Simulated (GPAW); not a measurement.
# Work function of 1T-NiS2 monolayer at several levels, part 2 of 3

Aim: the work function of both faces of 1T-NiS2 monolayer, and its spread over functionals and bases. Where a layer proves gapped, the work function hangs on where the smearing puts the Fermi level, and the band edges take its place.

GPAW 26.7.0; GPAW, PAW setups; layer in a repeated cell with vacuum, relaxation of atoms and in-plane cell (the session's first sound run).

So far, upper work function (eV): step 3 (the slab's potential, PBE, GPAW) 5.55; step 4 (GPAW, PAW setups) 5.98.

## Step 5: OptPBE vdW: xc = "optPBE-vdW"

The same geometry under optPBE-vdW, to see how far the functional moves the levels against the vacuum (the van der Waals functionals take revPBE setups).

run.py

```python
import json
import numpy as np
from ase import Atoms
from gpaw import GPAW, PW

slab = Atoms(
    ['S', 'Ni', 'S'],
    positions=[
        [1.67657, 0.96797, 9.00000],
        [0.00000, 0.00000, 10.17643],
        [-0.00000, 1.93593, 11.35285]],
    cell=[[3.35314, 0.0, 0.0], [-1.67657, 2.90391, 0.0], [0.0, 0.0, 20.3528]],
    pbc=[True, True, False])

slab.calc = GPAW(mode=PW(400), xc='optPBE-vdW', kpts={'size': (9, 9, 1), 'gamma': True},
                 occupations={'name': 'fermi-dirac', 'width': 0.05}, nbands='160%',
                 convergence={'density': 1e-05}, maxiter=200,
                 poissonsolver={'dipolelayer': 'xy'},
                 symmetry={'tolerance': 1e-3}, txt='slab.txt')
result = {}
energy = slab.get_potential_energy()
fermi = slab.calc.get_fermi_level()
v = slab.calc.get_electrostatic_potential().mean((0, 1)) - fermi
n = slab.calc.get_pseudo_density().mean((0, 1))
L = slab.cell[2, 2]
z = np.arange(len(v)) * L / len(v)
low, high = slab.positions[:, 2].min(), slab.positions[:, 2].max()
below, above = np.interp([low - 6.8, high + 6.8], z, v)
slopes = [np.interp(x, z, np.gradient(v, z)) for x in (low - 6.8, high + 6.8)]
eps = np.array([[slab.calc.get_eigenvalues(k, s) for k in range(len(slab.calc.get_ibz_k_points()))]
                for s in range(slab.calc.get_number_of_spins())]) - fermi
top, bottom = eps[eps < 0].max(), eps[eps > 0].min()
dipole = slab.get_dipole_moment()[2]
print(f'energy {energy:.4f} eV, Fermi level {fermi:.4f} eV, dipole {dipole:.5f} e A')
print(f'potential 6.8 A off the faces, from the Fermi level: lower {below:.4f} eV, upper {above:.4f} eV')
print(f'slope of the potential there: lower {slopes[0]:.5f}, upper {slopes[1]:.5f} eV/A')
print(f'nearest levels on the mesh: {top:.4f} and {bottom:.4f} eV')
print('magnetic moment', round(slab.get_magnetic_moment(), 3))
result.update(energy=energy, fermi=fermi, dipole=dipole, below=below, above=above, slopes=slopes, edges=[top, bottom],
              z=z.tolist(), v=v.tolist(), n=n.tolist(), positions=slab.positions.tolist(),
              forces=slab.get_forces(apply_constraint=False).tolist(), moments=slab.get_magnetic_moments().tolist())
json.dump(result, open('result.json', 'w'))
```

Command:

```console
$ OMP_NUM_THREADS=1 OPENBLAS_NUM_THREADS=1 python run.py
```

The job ended after 31 s (1 thread of Arm Neoverse V1, shared host; peak memory 0.31 GiB).

Numbers from this step:

| Item | Value |
| --- | --- |
| levels nearest the Fermi level on the mesh | -0.2709, 0.3331 eV from the Fermi level |
| upper work function | 5.803 eV |
| lower work function | 5.812 eV |
| upper ionisation energy | 6.074 eV |

The electrostatic potential energy of an electron (without an applied field's), less the Fermi level, planar mean by z:

```
z (Å)  electrostatic potential energy of an electron (without an applied field's), less the Fermi level, planar mean (eV)
  0.0                                                                                                                5.81
  0.5                                                                                                                5.81
  1.0                                                                                                                5.81
  1.5                                                                                                                5.81
  2.0                                                                                                                5.81
  2.5                                                                                                                5.81
  3.0                                                                                                                5.81
  3.5                                                                                                                5.81
  4.0                                                                                                                5.81
  4.5                                                                                                                5.81
  5.0                                                                                                                5.81
  5.5                                                                                                                5.81
  6.0                                                                                                                5.80
  6.5                                                                                                                5.78
  7.0                                                                                                                5.69
  7.5                                                                                                                5.31
  8.0                                                                                                                3.60
  8.5                                                                                                               -3.56
  9.0                                                                                                               -16.9
  9.5                                                                                                               -7.97
 10.0                                                                                                               -9.47
 10.5                                                                                                               -8.14
 11.0                                                                                                               -10.5
 11.5                                                                                                               -14.4
 12.0                                                                                                              -0.410
 12.5                                                                                                                4.39
 13.0                                                                                                                5.47
 13.5                                                                                                                5.72
 14.0                                                                                                                5.78
 14.5                                                                                                                5.80
 15.0                                                                                                                5.80
 15.5                                                                                                                5.80
 16.0                                                                                                                5.80
 16.5                                                                                                                5.80
 17.0                                                                                                                5.80
 17.5                                                                                                                5.80
 18.0                                                                                                                5.80
 18.5                                                                                                                5.80
 19.0                                                                                                                5.80
 19.5                                                                                                                5.80
 20.0                                                                                                                5.80
```

The highest filled level lies 0.271 eV under the Fermi level, so the ionisation energy from the upper face is 5.803 + 0.271 = 6.074 eV, against 5.830 eV in the base run.

## Step 6: Self-consistent run: xc = "RPBE"

The same geometry under RPBE, to see how far the functional moves the levels against the vacuum.

Changes to run.py since step 5:

```diff
@@ -14,3 +14,3 @@
 
-slab.calc = GPAW(mode=PW(400), xc='optPBE-vdW', kpts={'size': (9, 9, 1), 'gamma': True},
+slab.calc = GPAW(mode=PW(400), xc='RPBE', kpts={'size': (9, 9, 1), 'gamma': True},
                  occupations={'name': 'fermi-dirac', 'width': 0.05}, nbands='160%',
```

It took 22 s on 1 thread; peak memory 0.18 GiB.

This step gave:

```
dipole along the normal                    : 3.98e-4 e·Å
levels nearest the Fermi level on the mesh : -0.2907, 0.3556 eV from the Fermi level
upper work function                        : 5.465 eV
lower work function                        : 5.473 eV
upper ionisation energy                    : 5.756 eV
```

The highest filled level lies 0.291 eV under the Fermi level, so the ionisation energy from the upper face is 5.465 + 0.291 = 5.756 eV, against 5.830 eV in the base run.

## Step 7: Self-consistent run: xc = "revPBE"

The same geometry under revPBE, to see how far the functional moves the levels against the vacuum.

Changes to run.py since step 6:

```diff
@@ -14,3 +14,3 @@
 
-slab.calc = GPAW(mode=PW(400), xc='RPBE', kpts={'size': (9, 9, 1), 'gamma': True},
+slab.calc = GPAW(mode=PW(400), xc='revPBE', kpts={'size': (9, 9, 1), 'gamma': True},
                  occupations={'name': 'fermi-dirac', 'width': 0.05}, nbands='160%',
```

It took 22 s on 1 thread; peak memory 0.18 GiB.

This step gave:

| Property | Result |
| --- | --- |
| levels nearest the Fermi level on the mesh | -0.2885, 0.3542 eV from the Fermi level |
| upper work function | 5.457 eV |
| lower work function | 5.466 eV |
| upper ionisation energy | 5.746 eV |

Table of electrostatic potential energy of an electron (without an applied field's), less the Fermi level, planar mean by z:

```
z (Å)  electrostatic potential energy of an electron (without an applied field's), less the Fermi level, planar mean (eV)
  0.0                                                                                                                5.46
  0.5                                                                                                                5.47
  1.0                                                                                                                5.47
  1.5                                                                                                                5.47
  2.0                                                                                                                5.47
  2.5                                                                                                                5.47
  3.0                                                                                                                5.47
  3.5                                                                                                                5.47
  4.0                                                                                                                5.47
  4.5                                                                                                                5.47
  5.0                                                                                                                5.47
  5.5                                                                                                                5.46
  6.0                                                                                                                5.46
  6.5                                                                                                                5.44
  7.0                                                                                                                5.37
  7.5                                                                                                                5.02
  8.0                                                                                                                3.39
  8.5                                                                                                               -3.71
  9.0                                                                                                               -17.0
  9.5                                                                                                               -8.08
 10.0                                                                                                               -9.58
 10.5                                                                                                               -8.25
 11.0                                                                                                               -10.6
 11.5                                                                                                               -14.6
 12.0                                                                                                              -0.575
 12.5                                                                                                                4.15
 13.0                                                                                                                5.17
 13.5                                                                                                                5.39
 14.0                                                                                                                5.44
 14.5                                                                                                                5.45
 15.0                                                                                                                5.46
 15.5                                                                                                                5.46
 16.0                                                                                                                5.46
 16.5                                                                                                                5.46
 17.0                                                                                                                5.46
 17.5                                                                                                                5.46
 18.0                                                                                                                5.46
 18.5                                                                                                                5.46
 19.0                                                                                                                5.46
 19.5                                                                                                                5.46
 20.0                                                                                                                5.46
```

The highest filled level lies 0.289 eV under the Fermi level, so the ionisation energy from the upper face is 5.457 + 0.289 = 5.746 eV, against 5.830 eV in the base run.

## Step 8: Self-consistent run: xc = "LDA"

The same geometry under LDA, to see how far the functional moves the levels against the vacuum.

Changes to run.py since step 7:

```diff
@@ -14,3 +14,3 @@
 
-slab.calc = GPAW(mode=PW(400), xc='revPBE', kpts={'size': (9, 9, 1), 'gamma': True},
+slab.calc = GPAW(mode=PW(400), xc='LDA', kpts={'size': (9, 9, 1), 'gamma': True},
                  occupations={'name': 'fermi-dirac', 'width': 0.05}, nbands='160%',
```

Run time: 21 s. Hardware: 1 thread; peak memory 0.18 GiB.

This step gave:

| Quantity | Value |
| --- | --- |
| dipole along the normal | 3.99e-4 e·Å |
| levels nearest the Fermi level on the mesh | -0.2417, 0.3064 eV from the Fermi level |
| upper work function | 5.773 eV |
| lower work function | 5.781 eV |
| upper ionisation energy | 6.015 eV |

The highest filled level lies 0.242 eV under the Fermi level, so the ionisation energy from the upper face is 5.773 + 0.242 = 6.015 eV, against 5.830 eV in the base run.

## Step 9: Real-space grid: mode = "fd"

A real-space grid is a second complete basis, so it checks the plane-wave result.

Changes to run.py since step 8:

```diff
@@ -3,3 +3,3 @@
 from ase import Atoms
-from gpaw import GPAW, PW
+from gpaw import GPAW
 
@@ -14,3 +14,3 @@
 
-slab.calc = GPAW(mode=PW(400), xc='LDA', kpts={'size': (9, 9, 1), 'gamma': True},
+slab.calc = GPAW(mode='fd', h=0.18, xc='PBE', kpts={'size': (9, 9, 1), 'gamma': True},
                  occupations={'name': 'fermi-dirac', 'width': 0.05}, nbands='160%',
```

Wall time 61 s (1 thread); peak memory 0.38 GiB.

This step gave:

* dipole along the normal: 3.89e-4 e·Å
* levels nearest the Fermi level on the mesh: -0.2748, 0.3400 eV from the Fermi level
* upper work function: 5.552 eV
* lower work function: 5.560 eV
* upper ionisation energy: 5.827 eV

The highest filled level lies 0.275 eV under the Fermi level, so the ionisation energy from the upper face is 5.552 + 0.275 = 5.827 eV, against 5.830 eV in the base run.

[end of part 2 of 3]

[Logs are printed without paths, hosts, clocks, repeated set-up lines and the standing remarks that a program may print on its own settings, such as how far it seeks lower states.]

[Hosts, paths, dates, database ids (printed as entryN), source tags and the programs' standing remarks are cut or masked in the printed files.]
